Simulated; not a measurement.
# Dielectric response of Li2S (111) films, part 5 of 5

Aim: the electronic and static ε of antifluorite Li2S (111) from films of several thicknesses in a field.

Plane-wave DFT, PBE, built-in PAW (the session's first sound run).

So far. Step 27 (The bulk with HSE06): The gap is 4.34 eV. Step 28 (Band edges against the vacuum, levels HSE06): The program warns that the averaged potential varies by 0.02 eV in the slab's middle, which these edges carry as an error.

**29. A changed input**

This step: plane-wave DFT, PBE, built-in PAW.

System of this step: Li2S (111), 2 units. The cell holds 6 atoms: 4 Li and 2 S. Cell: a = 4.045 Å, b = 4.045 Å, c = 22.954 Å, α = 90.0°, β = 90.0°, γ = 120.0°. It derives from Li2S (antifluorite Li2S). Vacuum lies along c.

An input spoilt on purpose, to show how the run answers: it repeats the earlier run at 0.05 V/Å, 2 units with efield.ramp_width from 0.06 to 0.9, and scf.max_iter set to 60.

Contents of input.yaml:

```yaml
crystal:
  lattice:
    - [4.0446507879, -2.9e-09, 0.0]
    - [-2.0223253915, 3.5027703332, 0.0]
    - [0.0, 0.0, 22.9536653096]
  atoms:
    - { symbol: Li, position: [0.6666666667, 0.3333333333, 0.3996496739] }
    - { symbol: S, position: [0.3333333333, 0.6666666667, 0.4271960335] }
    - { symbol: Li, position: [0.0, 0.0, 0.4652999234] }
    - { symbol: Li, position: [0.3333333333, 0.6666666667, 0.5346999236] }
    - { symbol: S, position: [0.0, 0.0, 0.5728041541] }
    - { symbol: Li, position: [0.6666666667, 0.3333333333, 0.6003502915] }
kpoints:
  mp_grid: { grid: [6, 6, 1] }
hamiltonian:
  xc: pbe
scf:
  occupations: { method: fixed }
  convergence: { dr2_threshold: 1.0e-10 }
  max_iter: 60
efield:
  axis: 3
  dipole_correction: true
  ramp_position: 0.97
  ramp_width: 0.9
  amplitude: 0.05
output:
  write_potential: true
  write_density: true
  volumetric_format: npy
```

Run with:

```bash
$ dft run input.yaml --threads 4 --pin off --max-ram 6144MiB --backend cpu --events-out ev --progress --plain --runs-dir out
```

Numbers of over 12 decimals in the logs are rounded to 6 here.

What it wrote:

```text
Engine: dft, aarch64-unknown-linux-gnu
Pseudopotentials: kind: paw
Pseudopotential: Li, paw, valence charge 3, recommended cutoff 420 eV (normal), Li.paw
Pseudopotential: S, paw, valence charge 6, recommended cutoff 420 eV (normal), S.paw
Functional definition: PBE
  parameter kappa = 0.804
  parameter beta = 0.066725
  exchange = pbe_x(kappa = kappa, mu = beta*pi^2/3)
  correlation = pbe_c(beta = beta)
Crystal: 6 atoms, lattice volume = 325.196 Å³
Basis set: ecut = 420 eV, 6353 PW (Γ)
Bands: 18, of which v1, the nominal top of the filled ones, is band 12 counted from 1 (11 counted from 0)
Symmetry: 6 space group operations
k-points: 7 of 36 (time reversal used)
Non-local potential: Li, projectors of the file, l = 0: 3, l = 1: 2, l = 2: 1
Non-local potential: S, projectors of the file, l = 0: 2, l = 1: 2, l = 2: 2
PAW form: soft (Blöchl's): semilocal exchange-correlation on the pseudo side does not see the compensation charge
PAW one-centre angular grid: Li, 110 points (default); XC on 64 Gauss nodes
PAW one-centre angular grid: S, 110 points (default); XC on 64 Gauss nodes
Initial density: superposition of atomic densities (neutral atoms: chi_scale 0, normalization atom, screened)
Initial wavefunctions: pseudopotential atomic-orbital guess
Functional: x = pbe(κ = 0.804, μ = 0.219515), c = pbe(β = 0.066725)
Error: efield: ion 0 (Li) at fractional coordinate 0.3996 along the field axis lies inside the sawtooth ramp with 2 of the planes that the density is read on at each end, [0.9575, 0.8825] — the ramp must sit in vacuum (an ion there feels the fictitious reversed slope); set or move the ramp (efield.ramp_position / ramp_width) or move the geometry
```

It took 0.12 s on 4 threads of Arm Neoverse V2, shared host; peak memory 0.26 GiB.

The program refused the input before any cycle.

The program's message: “Error: efield: ion 0 (Li) at fractional coordinate 0.3996 along the field axis lies inside the sawtooth ramp with 2 of the planes that the density is read on at each end, [0.9575, 0.8825] — the ramp m …”

The fault put into the input: a ramp so wide that it reaches the atoms.

**30. Varying the input**

Another changed input: it repeats the earlier run at 0.05 V/Å, 2 units with scf.algorithm to density_mixing and kpoints.mp_grid.shift to [0.5, 0.5, 0.0].

Edit input.yaml of step 29 so:

```diff
@@ -13,3 +13,3 @@
 kpoints:
-  mp_grid: { grid: [6, 6, 1] }
+  mp_grid: { grid: [6, 6, 1], shift: [0.5, 0.5, 0.0] }
 hamiltonian:
@@ -19,3 +19,3 @@
   convergence: { dr2_threshold: 1.0e-10 }
-  max_iter: 60
+  algorithm: density_mixing
 efield:
@@ -24,3 +24,3 @@
   ramp_position: 0.97
-  ramp_width: 0.9
+  ramp_width: 0.06
   amplitude: 0.05
```

What it wrote:

```text
Warning: crystal.symmetry: narrowed to the stabiliser of the k-point mesh — unitary ops 6 → 2; excluded 4 operations that carry a point of the 6×6×1 mesh (shift [0.5, 0.5, 0]) off the mesh (the run samples exactly the mesh kpoints.mp_grid names, as under crystal.symmetry.detect: false, and its converged state has the mesh's symmetry, not the crystal's; ε∞, the Born charges and the force constants of a linear response (`dielectric:` by the response, `phonons.method: dfpt`) are averaged over those of the crystal's operations that the state keeps within a tolerance, where `mesh_tensors`, `unaveraged_element` or `gamma_mean_max_change_ev_ang2` stands beside them; [rest of the remark cut]
[...]
Crystal: 6 atoms, lattice volume = 325.196 Å³
Basis set: ecut = 420 eV, 6353 PW (Γ)
Bands: 18, of which v1, the nominal top of the filled ones, is band 12 counted from 1 (11 counted from 0)
Symmetry: 2 space group operations
k-points: 12 of 36 (time reversal used)
[...]
SCF iter   1: F=—  HF=-2632.163470 eV  |F-HF|=—  |Δ(HF+E_count)|=         —  Δρ=2.04e-2  dr2=4.93e0  ethr=3.10e-3  p=0.029 e·Å  D=1.59e-2 V/Å  ΔV_dip=-0.36 eV  dr2_dipole=1.56e-4  V_vac-E_F(+/−)=10.64/9.96 eV  ⟨swp⟩=5.7  Hψ=1163  notcnv=0  defer=44
[...]
SCF iter  12: F=-2630.424419 eV  HF=-2630.424419 eV  |F-HF|=1.09e-11  |Δ(HF+E_count)|=  2.96e-11  Δρ=5.42e-8  dr2=1.38e-11  ethr=1.00e-12  p=0.022 e·Å  D=1.20e-2 V/Å  ΔV_dip=-0.27 eV  dr2_dipole=4.58e-14  V_vac-E_F(+/−)=5.20/4.42 eV  ⟨swp⟩=14.2  Hψ=1256  notcnv=0
SCF 1 converged in 12 iterations: F = -2630.424419 eV  dr2 = 1.38e-11
[...]
SCF converged after 12 iterations
[...]
Free energy (F): -2630.424419 eV
[...]
Internal energy: -2630.424419 eV  (E = F + TS)
E sigma→0 (E₀):  -2630.424419 eV
Fermi energy:    -2.817946 eV
Dipole field:    D = 0.011973 V/Å  (p = 0.021517 e·Å, saw-weighted, corrected)
Work function:   not extracted (applied field tilts the vacuum); planar V_es + V_field profile in the machine report
[...]
--- Band table (eV; the first three rows and the last of 12) ---
  k-point 0: bands = [... 8 lower, -3.3504, -3.1616, -3.1414, -2.9271, 1.0958, 1.4491, 2.2482, 2.8483, ... 2 higher]
  k-point 1: bands = [... 8 lower, -4.0269, -3.6592, -3.3061, -3.0977, 1.7469, 1.9722, 2.4988, 3.0952, ... 2 higher]
  k-point 2: bands = [... 8 lower, -3.9572, -3.7470, -3.4969, -3.1782, 1.4103, 2.7166, 3.1593, 3.5139, ... 2 higher]
  k-point 11: bands = [... 8 lower, -3.8330, -3.8179, -3.3751, -3.1514, 1.3382, 2.5397, 2.8176, 3.3939, ... 2 higher]
```

It took 2.6 s on 4 threads; peak memory 0.5 GiB; 9.5 s of CPU time.

This step gave:

```yaml
gap_on_the_k_mesh: 3.718 eV
dipole_along_the_normal: 0.02152 e·Å
```

```
                     quantity  this run  earlier run  difference
dipole along the normal (e·Å)   0.02152      0.02152      6.4e-7
       gap on the k-mesh (eV)     3.718        3.561        0.16
```

What moves beyond 0.01 in its unit (for the dipole 0.5 % and 5e-5 e·Å): gap on the k-mesh (+0.157 eV).

**31. Summary of results**

| Item | Value |
| --- | --- |
| electronic ε from the thickness series | 3.87 |
| static ε from the thickness series | 7.75 |
| local electronic ε, middle of 5 units | 3.87 |
| ionisation energy, levels by PBE | 4.66 eV |
| electron affinity, levels by PBE | 1.26 eV |
| ionisation energy, levels by HSE06 | 5.37 eV |
| electron affinity, levels by HSE06 | 1.02 eV |

In words: The films give an electronic ε of 3.87 and a static ε of 7.75. The slope of the series and the field inside the thickest film give 3.87 and 3.87, in agreement. Ions raise ε from 3.87 to 7.75. HSE06 levels deepen the valence edge by 0.71 eV on the same PBE surface dipole. The alignment warns that the averaged potential still varies by 0.02 eV in the slab's middle, which the band edges carry as an error. The in-plane lattice constants are held at typed bulk values. Semilocal functionals tend to overestimate the electronic ε a little.

[Logs are printed without paths, hosts, clocks, repeated set-up lines and the standing remarks that a program may print on its own settings, such as how far it seeks lower states.]

[Hosts, paths, dates, database ids (printed as entryN), source tags and the programs' standing remarks are cut or masked in the printed files.]

[Maps of the electrostatic potential energy from the program leave out the sawtooth potential of an applied field or a dipole correction, so their vacuum need not be flat; planar profiles and work functions include it.]
